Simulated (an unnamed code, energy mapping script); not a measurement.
# CrSe2 in the CdI2 structure: exchange couplings worked by hand

A handful of total energies of CrSe2 in the CdI2 structure fix a spin model. One order is withheld as a test.

Program: the unnamed code. Level of theory: PBEsol with U = 2.45 eV on Cr d, ortho-atomic projectors, isotropic strain to volume × 1; plane waves, U on orthogonalised atomic orbitals unless named otherwise, collinear spin, no spin–orbit coupling. Results are calculated unless marked as measured.

### Step 1. Set-up

Symmetry: P-3m1, No. 164, trigonal system. The conventional cell has a = 3.596 Å, b = 3.596 Å, c = 5.418 Å, α = 90.00°, β = 90.00°, γ = 120.00°. Cr has 6 Se at 2.53 Å nearest. Nearest to Se lie 3 Cr at 2.53 Å. CdI2 prototype, lattice guessed from radii. Farther neighbours and most contacts between anions are not listed.

Coordinates:

```cif
data_structure
_symmetry_space_group_name_H-M 'P 1'
_symmetry_Int_Tables_number 1
_cell_length_a 3.5960
_cell_length_b 3.5960
_cell_length_c 5.4185
_cell_angle_alpha 90.000
_cell_angle_beta 90.000
_cell_angle_gamma 120.000
_cell_volume 60.68
loop_
_atom_site_label
_atom_site_type_symbol
_atom_site_fract_x
_atom_site_fract_y
_atom_site_fract_z
_atom_site_occupancy
Cr1 Cr 0.00000 0.00000 0.00000 1
Se2 Se 0.33333 0.66667 0.26531 1
Se3 Se 0.66667 0.33333 0.73469 1
```

This cell was built for the study (CdI2 prototype, lattice guessed from radii), not taken from an experiment; the compound need not form in this structure.

The parent cell was relaxed beforehand in the unnamed code under PBE with U = 4.02 eV on Cr d, ortho-atomic projectors, D3(BJ) dispersion, from parallel moments.

### Step 2. Two of the runs

The parallel order and one order with opposed moments, in one cell and on one mesh:

input.yaml reads:

```yaml
crystal:
  lattice:
    - [-3.595997966, 0.0, 0.0]
    - [0.0, 0.0, -5.418453602]
    - [0.0, -6.228451182, 0.0]
  atoms:
    - { symbol: Cr, position: [0.5, 0.0, 0.5], spin: 3.0 }
    - { symbol: Cr, position: [0.0, 0.0, 0.0], spin: 3.0 }
    - { symbol: Se, position: [0.500000001, 0.734689805, 0.166666666] }
    - { symbol: Se, position: [0.0, 0.734689805, 0.666666666] }
    - { symbol: Se, position: [0.0, 0.265310195, 0.333333334] }
    - { symbol: Se, position: [0.499999999, 0.265310195, 0.833333334] }
magnetization:
  spin_polarized: true
kpoints:
  mp_grid: { grid: [10, 7, 6] }
hamiltonian:
  xc: pbesol
  hubbard:
    sites:
      - { species: Cr, l: d, u_eff: 2.45 }
      - { site: 0, l: d, u_eff: 2.45, starting_ns: [{ spin: up, occupation_matrix: cr1_major }, { spin: down, occupation_matrix: cr1_minor }] }
      - { site: 1, l: d, u_eff: 2.45, starting_ns: [{ spin: up, occupation_matrix: cr1_major }, { spin: down, occupation_matrix: cr1_minor }] }
    projectors: ortho-atomic
    occupation_matrices:
      cr1_major:
        matrix:
          - [0.958, 0.0, 0.0, 0.0, 0.0]
          - [0.0, 0.703, 0.0, 0.0, -0.167]
          - [0.0, 0.0, 0.703, -0.167, 0.0]
          - [0.0, 0.0, -0.167, 0.845, 0.0]
          - [0.0, -0.167, 0.0, 0.0, 0.845]
      cr1_minor:
        matrix:
          - [0.072, 0.0, 0.0, 0.0, 0.0]
          - [0.0, 0.216, 0.0, 0.0, 0.1]
          - [0.0, 0.0, 0.216, 0.1, 0.0]
          - [0.0, 0.0, 0.1, 0.147, 0.0]
          - [0.0, 0.1, 0.0, 0.0, 0.147]
scf:
  occupations: { method: fermi_dirac, width: 0.03 }
output:
  eigenvalues: true
  write_density: true
  write_potential: true
  elf: true
  volumetric_format: npy
```

On the command line:

```
$ dft run input.yaml --threads 4 --pin off --max-ram 8192MiB --backend cpu --events-out ev --progress --plain --runs-dir out
```

Numbers of over 12 decimals in the logs are rounded to 6 here.

Log:

```text
Engine: dft, aarch64-unknown-linux-gnu
Pseudopotentials: kind: paw
Pseudopotential: Cr, paw, valence charge 14, recommended cutoff 420 eV (normal), Cr.paw
Pseudopotential: Se, paw, valence charge 16, recommended cutoff 420 eV (normal), Se.paw
Functional definition: PBEsol
  exchange = pbesol_x
  correlation = pbesol_c
Crystal: 6 atoms, lattice volume = 121.360 Å³
Basis set: ecut = 420 eV, 2331 PW (Γ)
[...]
k-point 0 ↑: bands = [... 42 lower, 8.2784, 8.3540, 8.3645, 8.4124, 8.8752, 10.6637, 10.6650, 11.4512, ... 9 higher]
  k-point 1 ↑: bands = [... 42 lower, 7.9785, 8.3673, 8.4321, 8.7600, 9.0215, 10.1832, 10.5268, 11.1119, ... 9 higher]
  k-point 2 ↑: bands = [... 42 lower, 7.8176, 8.2238, 8.6223, 9.2318, 9.3147, 9.3916, 10.1744, 10.4330, ... 9 higher]
  k-point 131 ↓: bands = [... 42 lower, 9.2193, 9.2193, 12.6564, 12.6564, 13.2494, 13.2494, 13.3669, 13.3669, ... 9 higher]
Occupation matrices written to <dir>
[key lines of the parts left out:]
SCF converged after 14 iterations
Magnetization: 5.0620 μB (48.5310 up, 43.4690 down)
Free energy (F): -28394.199024 eV
Fermi energy:    9.744692 eV
```

It took 46 s on 4 threads of Arm Neoverse V1, shared host; peak memory 1.6 GiB; 3 min of CPU time.

input.yaml: that of step 2 with these lines changed.

```diff
@@ -7,3 +7,3 @@
     - { symbol: Cr, position: [0.5, 0.0, 0.5], spin: 3.0 }
-    - { symbol: Cr, position: [0.0, 0.0, 0.0], spin: 3.0 }
+    - { symbol: Cr, position: [0.0, 0.0, 0.0], spin: -3.0 }
     - { symbol: Se, position: [0.500000001, 0.734689805, 0.166666666] }
@@ -22,3 +22,3 @@
       - { site: 0, l: d, u_eff: 2.45, starting_ns: [{ spin: up, occupation_matrix: cr1_major }, { spin: down, occupation_matrix: cr1_minor }] }
-      - { site: 1, l: d, u_eff: 2.45, starting_ns: [{ spin: up, occupation_matrix: cr1_major }, { spin: down, occupation_matrix: cr1_minor }] }
+      - { site: 1, l: d, u_eff: 2.45, starting_ns: [{ spin: up, occupation_matrix: cr1_minor }, { spin: down, occupation_matrix: cr1_major }] }
     projectors: ortho-atomic
```

Log:

```text
[...]
Crystal: 6 atoms, lattice volume = 121.360 Å³
Basis set: ecut = 420 eV, 2331 PW (Γ)
Bands: 59, of which v1, the nominal top of the filled ones, is band 46 counted from 1 (45 counted from 0)
Symmetry: 4 space group operations
[...]
k-points: 132 of 420
[...]
Starting moments: Σ|m| = 6 μB on 2 of 6 sites
[...]
k-point 1 ↑: bands = [... 42 lower, 8.6723, 9.0116, 10.0037, 10.3365, 11.0385, 11.9321, 12.0829, 12.3336, ... 9 higher]
  k-point 2 ↑: bands = [... 42 lower, 8.8868, 9.1812, 9.3786, 9.9383, 10.4524, 12.1513, 12.3353, 12.3754, ... 9 higher]
  k-point 131 ↓: bands = [... 42 lower, 8.4282, 8.7029, 8.7646, 9.0867, 9.3236, 11.9137, 12.1669, 13.0632, ... 9 higher]
Occupation matrices written to <dir>
[key lines of the parts left out:]
SCF converged after 16 iterations
Magnetization: -0.0000 μB (46.0000 up, 46.0000 down)
Free energy (F): -28394.052374 eV
Fermi energy:    9.810125 eV
```

It took 51 s on 4 threads; peak memory 1.6 GiB; 3.3 min of CPU time.

At zero occupation width the energies are -28394.19531 and -28394.04661 eV for 2 Cr atoms, so ΔE = 1000 × (-28394.04661 − (-28394.19531)) / 2 = 74.35 meV a magnetic atom.

### Step 3. The orders used, and who is opposed

Each order is measured in this way from the parallel run of its own cell. n counts, for a mean magnetic atom, the neighbours of each shell whose moment is opposed.

| order | ΔE (meV) | n at 3.60 Å (of 6) | n at 5.42 Å (of 2) | n at 6.23 Å (of 6) |
| --- | --- | --- | --- | --- |
| compensated +− in cell A | 74.35 | 4 | 0 | 4 |
| compensated +− in cell B | -13.20 | 0 | 2 | 0 |
| compensated +− in cell C | ? | 4 | 2 | 4 |
| uncompensated ++− in cell D | 83.58 | 4 | 0 | 0 |

Wanted: the couplings, and ΔE of the order “compensated +− in cell C”.

### Step 4. The equations

With E = −Σ J e·e over ordered pairs of unit vectors, an atom's energy is −Σ J (z − 2n), since each opposed neighbour turns +1 into −1. Against the parallel order, ΔE = 2 Σ n J:

- 8 J₁ + 8 J₃ = 74.35
- 4 J₂ = -13.20
- 8 J₁ = 83.58

Cramer's rule: the determinant of the left side is D = -256.0; with the column of each J replaced by the energies it is D₁ = -2675, D₂ = 844.8 and D₃ = 295.4. So J₁ = 10.4 meV, J₂ = -3.3 meV and J₃ = -1.15 meV.

### Step 5. The order left out

ΔE = 8 × (10.4) + 4 × (-3.3) + 8 × (-1.15) = 61.15 meV.

### Step 6. Mean-field temperature

In the lowest order (compensated +− in cell B) a spin feels the field h = 2 J₀ m with J₀ = Σ J (z − 2n) = (10.4) × (6) + (-3.3) × (-2) + (-1.15) × (6) = 62.36 meV. For classical unit spins m ≈ h/3k_BT near the transition, so k_BT = 2 J₀/3 and T = 2 × 62.36 / (3 × 0.08617) = 482 K.

### Step 7. What came out

```yaml
j_cr_cr_at_3p60_a: 10.4 meV
j_cr_cr_at_5p42_a: -3.3 meV
j_cr_cr_at_6p23_a: -1.15 meV
delta_e_predicted_for_the_withheld_order: 61.1 meV
delta_e_of_the_withheld_run: 85.2 meV
mean_field_temperature_by_hand: 482 K
```

The hand solution predicts 61.15 meV and the withheld run gave 85.17 meV, a miss of 24.02 meV on a scale of 85.2 meV. Farther shells, terms beyond the Heisenberg form or the mesh can cause that. A least-squares fit to all 4 orders gives 10.4, -1.30 and -0.153 meV. The least-squares couplings give 498 K in mean field and 307 K by Monte Carlo, which keeps the fluctuations. Every order is gapless on its mesh at this level, so a short model of fixed moments is a rougher picture than for an insulator. This set was picked because its moments stay put and its equations are well conditioned; many sets are less well behaved. Shells left out of the hand model add to these values wherever the orders used reverse them, so each J is partly a sum. The orders cannot split some shells at all: the value at 3.60 Å holds J(3.60) + J(7.19) + 2 J(9.00), the value at 5.42 Å holds J(5.42) + 6 J(9.00) and the value at 6.23 Å holds J(6.23) − J(7.19) − 2 J(9.00). A fit with one more shell, at 6.50 Å, gives 12, 1.2, -1.2 and -0.75 meV and 552 K in mean field. The cell was built from a prototype and relaxed; a distortion that needs a larger cell, or another structure that the compound may prefer, is not captured.

[Logs and program files are shortened in this print: banners, set-up blocks, solver, clock and traceback lines can be left out without a mark of their own.]

[Logs are printed without paths, hosts, clocks, repeated set-up lines and the standing remarks that a program may print on its own settings, such as how far it seeks lower states.]

[Hosts, paths, dates, database ids (printed as entryN), source tags and the programs' standing remarks are cut or masked in the printed files.]

[Where a cell is said to come from a database of computed structures, the database is the Materials Project.]
